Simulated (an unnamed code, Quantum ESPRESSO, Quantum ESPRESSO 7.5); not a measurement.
## Band edges of 1T-SbSI, 1 layer under strain

How do the band edges of 1T-SbSI, 1 layer move against the vacuum when the sheet is stretched?

Program: Quantum ESPRESSO 7.5. Level of theory: plane-wave DFT, PBE, GBRV ultrasoft pseudopotentials (geometry by the unnamed code with PAW datasets; geometry under PBE). Results are calculated unless marked as measured.

### Step 1. Starting point

The cell holds 3 atoms: 1 I, 1 Sb and 1 S. Cell: a = 4.137 Å, b = 4.137 Å, c = 17.872 Å, α = 90.0°, β = 90.0°, γ = 120.0°. It derives from SbSI. Vacuum lies along c.

This sheet is a model structure: its symmetry is held, and its stability is not tested here.

### Step 2. Geometry from the unnamed code

The geometry comes first, from a plane-wave PAW code, so that the later runs on this slab share one structure.

input.yaml

```yaml
crystal:
  lattice:
    - [4.137, 0.0, 0.0]
    - [-2.0685, 3.5827470955, 0.0]
    - [0.0, 0.0, 17.8719264494]
  atoms:
    - { symbol: I, position: [0.6666666667, 0.3333333333, 0.4196525775] }
    - { symbol: Sb, position: [0.0, 0.0, 0.5201511384] }
    - { symbol: S, position: [0.3333333333, 0.6666666667, 0.5803474225] }
kpoints:
  mp_grid: { grid: [6, 6, 1] }
hamiltonian:
  xc: pbe
scf:
  occupations: { method: fermi_dirac, width: 0.05 }
  convergence: { dr2_threshold: 1.0e-08 }
efield:
  axis: 3
  dipole_correction: true
  ramp_position: 0.97
  ramp_width: 0.04
relax:
  f_tol: 0.01
  cell: { fix: [c, alpha, beta] }
output:
  write_potential: true
  write_density: true
  volumetric_format: npy
```

Started as:

```bash
$ dft run input.yaml --threads 4 --pin off --max-ram 8192MiB --backend cpu --events-out ev --progress --plain --runs-dir out
```

Numbers of over 12 decimals in the logs are rounded to 6 here.

The program printed:

```text
Warning: relax.cell: scf.convergence.dr2_threshold = 1e-8 eV is looser than the 3e-10 eV advised for a relaxation that steers and ends on the stress (1e-10 eV for each atom of the cell: 3). What an SCF threshold leaves in a stress goes as its square root, and in the free energy as the threshold itself, and one threshold admits the most on a small cell: [figures from the program's tests cut] Set scf.convergence.dr2_threshold to 3e-10 eV or tighter. The threshold is an SCF's pass mark: one that does not reach it within its budget of iterations ends unconverged, or closes short of it on a stop that the run arms, and scf.convergence.dr2_threshold's page says what that costs each kind of run
Engine: dft, aarch64-unknown-linux-gnu
Pseudopotentials: kind: paw
Pseudopotential: I, paw, valence charge 17, recommended cutoff 420 eV (normal), I.paw
Pseudopotential: Sb, paw, valence charge 15, recommended cutoff 420 eV (normal), Sb.paw
Pseudopotential: S, paw, valence charge 6, recommended cutoff 420 eV (normal), S.paw
Functional definition: PBE
  parameter kappa = 0.804
  parameter beta = 0.066725
  exchange = pbe_x(kappa = kappa, mu = beta*pi^2/3)
  correlation = pbe_c(beta = beta)
Crystal: 3 atoms, lattice volume = 264.895 Å³
Basis set: ecut = 420 eV, 5075 PW (Γ), exchange–correlation on 60×60×240 points (8 copies of the dense FFT grid, shifted against one another)
Bands: 23, of which v1, the nominal top of the filled ones, is band 19 counted from 1 (18 counted from 0)
Symmetry: 6 space group operations
Space group: P3m1 (ITA 156), of the structure as read, at distance tolerance 6.4e-5 Å
k-points: 7 of 36 (time reversal used)
Non-local potential: I, projectors of the file, l = 0: 2, l = 1: 2, l = 2: 2, l = 3: 2
Non-local potential: Sb, projectors of the file, l = 0: 2, l = 1: 2, l = 2: 2, l = 3: 2
Non-local potential: S, projectors of the file, l = 0: 2, l = 1: 2, l = 2: 2
PAW form: soft (Blöchl's): semilocal exchange-correlation on the pseudo side does not see the compensation charge
PAW one-centre angular grid: I, 590 points (default); XC on 64 Gauss nodes
PAW one-centre angular grid: Sb, 590 points (default); XC on 64 Gauss nodes
PAW one-centre angular grid: S, 110 points (default); XC on 64 Gauss nodes
Initial density: superposition of atomic densities (neutral atoms: chi_scale 0, normalization atom), corrected by the library's trained network
Initial wavefunctions: pseudopotential atomic-orbital guess
Functional: x = pbe(κ = 0.804, μ = 0.219515), c = pbe(β = 0.066725)
SCF iter   1: F=—  HF=-14899.840969 eV  |F-HF|=—  |Δ(HF+E_count)|=         —  Δρ=1.27e-3  dr2=2.23e-2  ethr=1.77e-3  p=-0.044 e·Å  D=-3.01e-2 V/Å  ΔV_dip=0.54 eV  dr2_dipole=2.34e-4  V_vac-E_F(+/−)=5.01/4.47 eV  ⟨swp⟩=8.6  Hψ=909  notcnv=0
efield: sawtooth ramp at fractional position 0.9700 (set: `efield.ramp_position`, or a place that a band, a saddle search or an elastic batch's reference lends), width 0.0400; the density the first Hamiltonian is built on has a dipole p = -0.044 e·Å; the dipole correction subtracts the counter field D = -3.01e-2 V/Å, which shifts the + side's vacuum level by +0.54 eV against the − side's; the planar-averaged density in the ramp window peaks in size at 2.9e-5 e/Å³
preconditioner: auto → Resta (q_TF=auto, 1.974 Å⁻¹)  ε∞=2.1  [insulator: Δε(μ)=0.961 eV  Ē_g=9.132 eV  σ=0.050 eV  W_gap=1.00  n_scr=40 (ndim 8)  ℏωp=9.7 eV  f_vac=0.646  D(μ)=0.00/eV (n_scr^D=0)  ε∞_Penn≈2.1  vacuum switching on, ρ_ref=6.0e-3 e/Å³]
SCF iter   2: F=—  HF=-14899.838924 eV  |F-HF|=—  |Δ(HF+E_count)|=   2.04e-3  Δρ=7.73e-4  dr2=5.37e-3  ethr=5.87e-5  p=-0.043 e·Å  D=-2.97e-2 V/Å  ΔV_dip=0.53 eV  dr2_dipole=1.46e-3  V_vac-E_F(+/−)=5.21/4.68 eV  ⟨swp⟩=3.3  Hψ=379  notcnv=0
SCF iter   3: F=—  HF=-14899.839139 eV  |F-HF|=—  |Δ(HF+E_count)|=   2.15e-4  Δρ=5.74e-4  dr2=5.74e-3  ethr=1.41e-5  p=-0.059 e·Å  D=-4.00e-2 V/Å  ΔV_dip=0.72 eV  dr2_dipole=1.11e-3  V_vac-E_F(+/−)=5.34/4.62 eV  ⟨swp⟩=2.6  Hψ=224  notcnv=0
SCF iter   4: F=—  HF=-14899.838725 eV  |F-HF|=—  |Δ(HF+E_count)|=   4.14e-4  Δρ=2.17e-4  dr2=3.05e-4  ethr=1.41e-5  p=-0.055 e·Å  D=-3.74e-2 V/Å  ΔV_dip=0.67 eV  dr2_dipole=5.36e-6  V_vac-E_F(+/−)=5.34/4.67 eV  ⟨swp⟩=1.7  Hψ=184  notcnv=0
SCF iter   5: F=—  HF=-14899.838944 eV  |F-HF|=—  |Δ(HF+E_count)|=   2.19e-4  Δρ=8.24e-5  dr2=4.32e-5  ethr=8.03e-7  p=-0.058 e·Å  D=-3.94e-2 V/Å  ΔV_dip=0.70 eV  dr2_dipole=1.05e-8  V_vac-E_F(+/−)=5.41/4.70 eV  ⟨swp⟩=2.3  Hψ=218  notcnv=0
SCF iter   6: F=—  HF=-14899.838948 eV  |F-HF|=—  |Δ(HF+E_count)|=   4.27e-6  Δρ=2.76e-5  dr2=3.32e-6  ethr=1.14e-7  p=-0.059 e·Å  D=-4.00e-2 V/Å  ΔV_dip=0.71 eV  dr2_dipole=1.63e-8  V_vac-E_F(+/−)=5.43/4.72 eV  ⟨swp⟩=2.1  Hψ=222  notcnv=0
SCF iter   7: F=—  HF=-14899.838967 eV  |F-HF|=—  |Δ(HF+E_count)|=   1.87e-5  Δρ=7.51e-6  dr2=1.97e-7  ethr=8.73e-9  p=-0.059 e·Å  D=-4.00e-2 V/Å  ΔV_dip=0.71 eV  dr2_dipole=6.40e-10  V_vac-E_F(+/−)=5.43/4.72 eV  ⟨swp⟩=2.1  Hψ=246  notcnv=0
SCF iter   8: F=—  HF=-14899.838967 eV  |F-HF|=—  |Δ(HF+E_count)|=   3.62e-7  Δρ=1.90e-6  dr2=2.45e-8  ethr=5.19e-10  p=-0.058 e·Å  D=-3.99e-2 V/Å  ΔV_dip=0.71 eV  dr2_dipole=2.12e-9  V_vac-E_F(+/−)=5.43/4.72 eV  ⟨swp⟩=2.3  Hψ=253  notcnv=0
SCF iter   9: F=-14899.838967 eV  HF=-14899.838967 eV  |F-HF|=5.17e-9  |Δ(HF+E_count)|=   1.69e-8  Δρ=3.22e-7  dr2=2.69e-10  ethr=2.63e-11  p=-0.058 e·Å  D=-3.99e-2 V/Å  ΔV_dip=0.71 eV  dr2_dipole=3.68e-13  V_vac-E_F(+/−)=5.43/4.72 eV  ⟨swp⟩=9.3  Hψ=1017  notcnv=0
SCF 1 converged in 9 iterations: F = -14899.838967 eV  dr2 = 2.69e-10
  greatest PAW one-centre occupation: 0.999 electrons in one spin orbital (limit 2), on the I atom at site 0 (counted from 0), in its partial waves of l = 2
relax step   1: F+E_penalty+E_count = -14899.83896715 eV  Δ(F+E_penalty+E_count) = +0.000e0 eV  max|allowed force component| = 1.891e0 eV/Å  Δτ_max = 0.0000 Å  P = +2.184 GPa  Ω = 264.895 Å³  fix = [c, alpha, beta]  reactions: c +2.808 GPa  (9 SCF iters, accepted)
Crystal: 3 atoms, lattice volume = 268.232 Å³
Basis set: ecut = 420 eV, 5165 PW (Γ), exchange–correlation on 60×60×240 points (8 copies of the dense FFT grid, shifted against one another)
Initial density: handed on by an earlier stage of this run
Initial wavefunctions: those handed on with the density
iter 1 solved again at ethr=7.26e-4 eV; its pass at ethr=3.10e-3 eV (dr2=2.76e-1 eV) is discarded
[...]
SCF iter   7: F=—  HF=-14900.248748 eV  |F-HF|=—  |Δ(HF+E_count)|=   1.56e-5  Δρ=4.61e-6  dr2=7.75e-8  ethr=6.24e-9  p=-0.039 e·Å  D=-2.69e-2 V/Å  ΔV_dip=0.48 eV  dr2_dipole=2.44e-10  V_vac-E_F(+/−)=5.39/4.91 eV  ⟨swp⟩=2.0  Hψ=242  notcnv=0
SCF iter   8: F=-14900.248748 eV  HF=-14900.248748 eV  |F-HF|=1.12e-8  |Δ(HF+E_count)|=   7.67e-8  Δρ=1.49e-6  dr2=5.81e-9  ethr=2.63e-11  p=-0.039 e·Å  D=-2.69e-2 V/Å  ΔV_dip=0.48 eV  dr2_dipole=1.78e-10  V_vac-E_F(+/−)=5.39/4.91 eV  ⟨swp⟩=9.6  Hψ=1105  notcnv=0
SCF 3 converged in 8 iterations: F = -14900.248748 eV  dr2 = 5.81e-9
relax step   3: F+E_penalty+E_count = -14900.24874838 eV  Δ(F+E_penalty+E_count) = -4.965e-2 eV  max|allowed force component| = 2.143e-1 eV/Å  Δτ_max = 0.1305 Å  P = -0.127 GPa  Ω = 261.224 Å³  energy of the carried Pulay correction = +1.806e-4 eV  fix = [c, alpha, beta]  reactions: c -0.001 GPa  (8 SCF iters, accepted)
[...]
relax step   4: F+E_penalty+E_count = -14900.25213197 eV  Δ(F+E_penalty+E_count) = -3.384e-3 eV  max|allowed force component| = 3.252e-2 eV/Å  Δτ_max = 0.0117 Å  P = -0.042 GPa  Ω = 259.700 Å³  energy of the carried Pulay correction = +2.563e-4 eV  fix = [c, alpha, beta]  reactions: c +0.003 GPa  (7 SCF iters, accepted)
[...]
relax step   5: F+E_penalty+E_count = -14900.25243044 eV  Δ(F+E_penalty+E_count) = -2.985e-4 eV  max|allowed force component| = 5.768e-3 eV/Å  Δτ_max = 0.0054 Å  P = -0.007 GPa  Ω = 258.672 Å³  energy of the carried Pulay correction = +3.077e-4 eV  fix = [c, alpha, beta]  reactions: c -0.008 GPa  (6 SCF iters, accepted)
Initial wavefunctions: pseudopotential atomic-orbital guess (no wavefunctions were taken with the density)
iter 1 solved again at ethr=4.16e-6 eV; its pass at ethr=3.10e-3 eV (dr2=1.58e-3 eV) is discarded
SCF iter   1: F=—  HF=-14900.252150 eV  |F-HF|=—  |Δ(HF+E_count)|=         —  Δρ=1.08e-5  dr2=6.32e-8  ethr=4.16e-6  p=-0.032 e·Å  D=-2.24e-2 V/Å  ΔV_dip=0.40 eV  dr2_dipole=1.65e-10  V_vac-E_F(+/−)=5.31/4.91 eV  ⟨swp⟩=3.4  Hψ=1347  notcnv=0
efield: sawtooth ramp at fractional position 0.9700 (set: `efield.ramp_position`, or a place that a band, a saddle search or an elastic batch's reference lends), width 0.0400; the density the first Hamiltonian is built on has a dipole p = -0.032 e·Å; the dipole correction subtracts the counter field D = -2.24e-2 V/Å, which shifts the + side's vacuum level by +0.40 eV against the − side's; the planar-averaged density in the ramp window peaks in size at 4.2e-6 e/Å³
eigensolver tolerance schedule: the retry pair's looser diagonalisation over-reported the residual by 25011.33 of it (diagonalisation noise at an unbounded share of the residual, at the tolerance the schedule requests for it); recorded, not acted on — ethr = c·dr2/N_el stays at c = 1.0e-1
preconditioner: auto → Resta (q_TF=auto, 1.982 Å⁻¹)  ε∞=2.3  [insulator: Δε(μ)=1.602 eV  Ē_g=8.593 eV  σ=0.050 eV  W_gap=1.00  n_scr=40 (ndim 8)  ℏωp=9.8 eV  f_vac=0.617  D(μ)=0.00/eV (n_scr^D=0)  ε∞_Penn≈2.3  vacuum switching on, ρ_ref=5.4e-3 e/Å³]
SCF iter   2: F=—  HF=-14900.252133 eV  |F-HF|=—  |Δ(HF+E_count)|=   1.68e-5  Δρ=8.01e-6  dr2=6.09e-8  ethr=1.66e-10  p=-0.032 e·Å  D=-2.24e-2 V/Å  ΔV_dip=0.40 eV  dr2_dipole=4.69e-9  V_vac-E_F(+/−)=5.31/4.91 eV  ⟨swp⟩=3.7  Hψ=402  notcnv=0
SCF iter   3: F=—  HF=-14900.252133 eV  |F-HF|=—  |Δ(HF+E_count)|=   2.54e-9  Δρ=4.56e-6  dr2=2.35e-8  ethr=1.60e-10  p=-0.032 e·Å  D=-2.24e-2 V/Å  ΔV_dip=0.40 eV  dr2_dipole=3.46e-9  V_vac-E_F(+/−)=5.31/4.91 eV  ⟨swp⟩=2.0  Hψ=217  notcnv=0
SCF iter   4: F=—  HF=-14900.252133 eV  |F-HF|=—  |Δ(HF+E_count)|=   1.69e-8  Δρ=2.32e-6  dr2=7.28e-8  ethr=6.18e-11  p=-0.032 e·Å  D=-2.24e-2 V/Å  ΔV_dip=0.40 eV  dr2_dipole=2.37e-8  V_vac-E_F(+/−)=5.31/4.91 eV  ⟨swp⟩=2.0  Hψ=257  notcnv=0  recentre
SCF iter   5: F=-14900.252133 eV  HF=-14900.252133 eV  |F-HF|=9.15e-10  |Δ(HF+E_count)|=   4.95e-9  Δρ=5.63e-7  dr2=1.07e-9  ethr=2.63e-11  p=-0.032 e·Å  D=-2.24e-2 V/Å  ΔV_dip=0.40 eV  dr2_dipole=1.68e-10  V_vac-E_F(+/−)=5.31/4.91 eV  ⟨swp⟩=10.1  Hψ=1189  notcnv=0
SCF 6 converged in 5 iterations: F = -14900.252133 eV  dr2 = 1.07e-9
relax step   6: F+E_penalty+E_count = -14900.25213303 eV  Δ(F+E_penalty+E_count) = +2.974e-4 eV  max|allowed force component| = 5.717e-3 eV/Å  Δτ_max = 0.0000 Å  P = -0.008 GPa  Ω = 258.672 Å³  fix = [c, alpha, beta]  reactions: c -0.008 GPa  stress off target by 7.53e-3 GPa on what of the cell is left free  SCF on the basis re-selected at this cell (its energy is not comparable with the rows above)  (5 SCF iters)
basis re-selected at this cell: Δ(F+E_penalty+E_count) = +2.974e-4 eV, ΔP = -0.000 GPa vs the last step (what re-selecting the basis moved, of the pressure what is left beyond the Pulay correction that the steps carried, after the strain that the cell walked since its last selection, with what the two solves' SCF thresholds leave and, on support functions, any second-order correction that the steps lacked; it is no m [...]
SCF converged after 5 iterations
Free energy (F): -14900.252133 eV
Harris-Foulkes:  -14900.252133 eV  (|F-HF|=9.15e-10)
Internal energy: -14900.252133 eV  (E = F + TS)
E sigma→0 (E₀):  -14900.252133 eV
Entropy (-TS):   -0.000000 eV (-0.000 meV/atom)
Fermi energy:    -0.678802 eV
Dipole field:    D = -0.022401 V/Å  (p = -0.032022 e·Å, saw-weighted, corrected)
Work function:   Φ+ = 5.3074 eV   Φ− = 4.9070 eV
Levels:          The Fermi level and band energies are counted from a zero that moves with the ramp; work functions are not
--- Per-component energies (eV) ---
  E_band       = -878.910127
  E_kinetic    = 498.931706
  E_local      = -17754.682389  (includes V_loc(G=0)·N_el)
  E_nonlocal   = 298.084636
  E_hartree    = 8649.895977
  E_xc         = -362.356991
  E_vxc        = -310.327144  (∫ρ·V_xc dr)
  E_paw        = -9988.874801  (= ΣΔE_a)
  E_vpaw       = -910.560540  (= ΣTr[D̂ρ^β])
  E_aug_tail   = -0.000015  (compensation charges beyond the density's cutoff)
  E_efield     = 0.000359  (sawtooth field / dipole correction)
  E_vefield    = -0.148479  (∫n·V_field dr)
  E_ewald      = 3758.749384
  E_smearing   = -0.000000  (= −TS)
  E_closure    = 0.000000  (closes the sum)
  Σ components = -14900.252133   (vs F -14900.252133, Δ=0.00e0)
--- Forces (eV/Å), atoms counted from 1 ---
  atom   1  I     -0.00000000    -0.00000000     0.00571849
  atom   2  Sb     0.00000000    -0.00000000    -0.00498326
  atom   3  S     -0.00000000     0.00000000    -0.00073179
  max |Σ_I F_I| component: 3.44e-6 eV/Å
--- Stress (GPa, compression-positive) ---
       -0.007531       0.000000       0.000000
        0.000000      -0.007531       0.000000
        0.000000       0.000000      -0.008239
  P = ⅓ Tr σ = -0.0078 GPa (-0.078 kbar)
--- Band table (eV; the first three rows and the last of 7) ---
  k-point 0: bands = [... 15 lower, -3.3874, -2.1828, -2.0526, -2.0526, 0.0705, 0.8016, 0.8016, 3.7295]
  k-point 1: bands = [... 15 lower, -3.2902, -2.9356, -2.1495, -1.5720, 0.2779, 1.2050, 1.2988, 4.0624]
  k-point 2: bands = [... 15 lower, -4.1812, -2.9399, -2.3916, -2.0833, 0.5626, 1.7749, 2.0344, 3.8735]
  k-point 6: bands = [... 15 lower, -4.8598, -3.0550, -3.0380, -1.8465, 1.7018, 1.8739, 2.1111, 5.5817]
--- Relaxed structure (5 steps of the walk, 5 accepted, 1 SCFs on fresh bases) ---
  F+E_penalty+E_count = -14900.25213303 eV   max|allowed force component| = 5.717e-3 eV/Å   (the final SCF, on the basis selected at the relaxed cell)
  cell:  # Å, volume = 258.6720 Å³
    - [4.088121, 0, 0]
    - [-2.044060, 3.540416, 0]
    - [0, 0, 17.8719264494]
  atoms:
    - { symbol: I, position: [0.666667, 0.333333, 0.402344] }
    - { symbol: Sb, position: [3.4255565741327555e-19, 0, 0.522294] }
    - { symbol: S, position: [0.333333, 0.666667, 0.595514] }
```

Run time: 7.2 s. Hardware: 4 threads of Arm Neoverse V2, shared host; peak memory 0.53 GiB; 26 s of CPU time.

Relaxation path:

```tsv
step	energy less that of the first step (eV)	largest force component (eV/Å)	pressure (GPa)	volume (Å³)
1	0.0000	1.8911	2.18	264.89
2	-0.3601	0.5232	0.36	268.23
3	-0.4098	0.2143	-0.13	261.22
4	-0.4132	0.0325	-0.04	259.70
5	-0.4135	0.0058	-0.01	258.67
6*	-0.4132	0.0057	-0.01	258.67
```

Relaxation steps marked * repeat the geometry before them on a plane-wave basis chosen anew for their cell, so energy and pressure can jump there.

```tsv
cell as run	before	after	change
a (Å)	4.137	4.088	-1.2 %
b (Å)	4.137	4.088	-1.2 %
```

The atoms that moved most (Å, along periodic axes as changes of fractional coordinates times the final cell, across vacuum about the mean position):

```tsv
atom	dx	dy	dz	length
I1	0.000	0.000	-0.309	0.309
S3	0.000	0.000	0.271	0.271
Sb2	0.000	0.000	0.038	0.038
```

The relaxed structure:

```cif
data_structure
_symmetry_space_group_name_H-M 'P 1'
_symmetry_Int_Tables_number 1
_cell_length_a 4.0881
_cell_length_b 4.0881
_cell_length_c 17.8719
_cell_angle_alpha 90.000
_cell_angle_beta 90.000
_cell_angle_gamma 120.000
_cell_volume 258.67
loop_
_atom_site_label
_atom_site_type_symbol
_atom_site_fract_x
_atom_site_fract_y
_atom_site_fract_z
_atom_site_occupancy
I1 I 0.66667 0.33333 0.40234 1
Sb2 Sb 0.00000 0.00000 0.52229 1
S3 S 0.33333 0.66667 0.59551 1
```

Read from the output:

```
free energy                                                      : -14900.2521 eV
Fermi energy                                                     : -0.6788 eV
gap by band count                                                : 1.602 eV
symmetry operations                                              : 6
dipole along the normal                                          : -0.03202 e·Å
vacuum level at the upper face over a Fermi level inside the gap : 5.307 eV
vacuum level at the lower face over a Fermi level inside the gap : 4.907 eV
```

(Continued in part 2 of 2.)

[Logs are printed without paths, hosts, clocks, repeated set-up lines and the standing remarks that a program may print on its own settings, such as how far it seeks lower states.]

[Hosts, paths, dates, database ids (printed as entryN), source tags and the programs' standing remarks are cut or masked in the printed files.]

[Maps of the electrostatic potential energy from the unnamed code leave out the sawtooth potential of an applied field or a dipole correction, so their vacuum need not be flat; planar profiles and work functions include it.]
